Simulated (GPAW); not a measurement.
Computed results, one entry a study. Some values are withheld and marked by numbers in brackets.

```cif
data_sns
_symmetry_space_group_name_H-M 'P 1'
_symmetry_Int_Tables_number 1
_cell_length_a 4.0237
_cell_length_b 3.9775
_cell_length_c 13.4000
_cell_angle_alpha 90.000
_cell_angle_beta 90.000
_cell_angle_gamma 90.000
_cell_volume 214.46
loop_
_atom_site_label
_atom_site_type_symbol
_atom_site_fract_x
_atom_site_fract_y
_atom_site_fract_z
_atom_site_occupancy
Sn1 Sn 0.06852 0.00000 0.60869 1
S2 S 0.53146 0.50000 0.58047 1
Sn3 Sn 0.56852 0.50000 0.39131 1
S4 S 0.03146 0.00000 0.41953 1
_calc_subject 'SnS (puckered monolayer (GeS type)): G0W0 with GPAW, start to end'
_calc_method 'DFT, LDA, plane waves, PAW (and 1 further level or step)'
_calc_program 'GPAW 26.7.0'
_calc_settings_of_one_run 'cutoff 550 eV, GPAW PAW setups 1.2.1 data release, 6×8×1 k-mesh'
_calc_cost '4 runs, 15 min in all on 4 MPI ranks of Arm Neoverse V1, shared host (the runs of this entry)'
_calc_notes 'Values taken over the cell’s volume include its vacuum. The start is a generated structure, not a measured one. Limits: no spin-orbit coupling. Only 1 of the mesh’s irreducible points was corrected, so a valley elsewhere could overtake. Bands and cutoff are finite, so the gap is not at the basis limit. The miss can reach some tenths of an eV and take either sign; the mesh is an error of its own.'
_calc_lda_gap '[2]'
_calc_g0w0_gap_on_the_mesh '2.04 eV'
_calc_g0w0_gap_over_the_zone_rigid_shift '[1]'
_calc_gw_settings '6×6×1 mesh, 161 bands, screening to 48 eV, full frequency, Hilbert transform'
_calc_known_limits 'not at the basis limit; no spin-orbit coupling'
```

Q: Give the missing entries.

[1] G0W0 gap over the zone (rigid shift) (SnS (puckered monolayer (GeS type))): 1.98 eV. The mesh misses the band edges by 0.06 eV in all; a rigid shift gives 1.98 eV for the zone.
[2] LDA gap (SnS (puckered monolayer (GeS type))): 1.17 eV, indirect. A denser mesh or path gives a starting gap of 1.17 eV: the GW mesh misses a band edge, so its gaps are not the fundamental one.

[Paths, hosts, dates, memory and timing lines, banners, echoed tables and standing remarks are left out of the program output.]

[Logs are printed without paths, hosts, clocks, repeated set-up lines and the standing remarks that a program may print on its own settings, such as how far it seeks lower states.]

[Runs of the session that timed out or met a known fault of the program may be left out.]

[Hosts, paths, dates, database ids (printed as entryN), source tags and the programs' standing remarks are cut or masked in the printed files.]
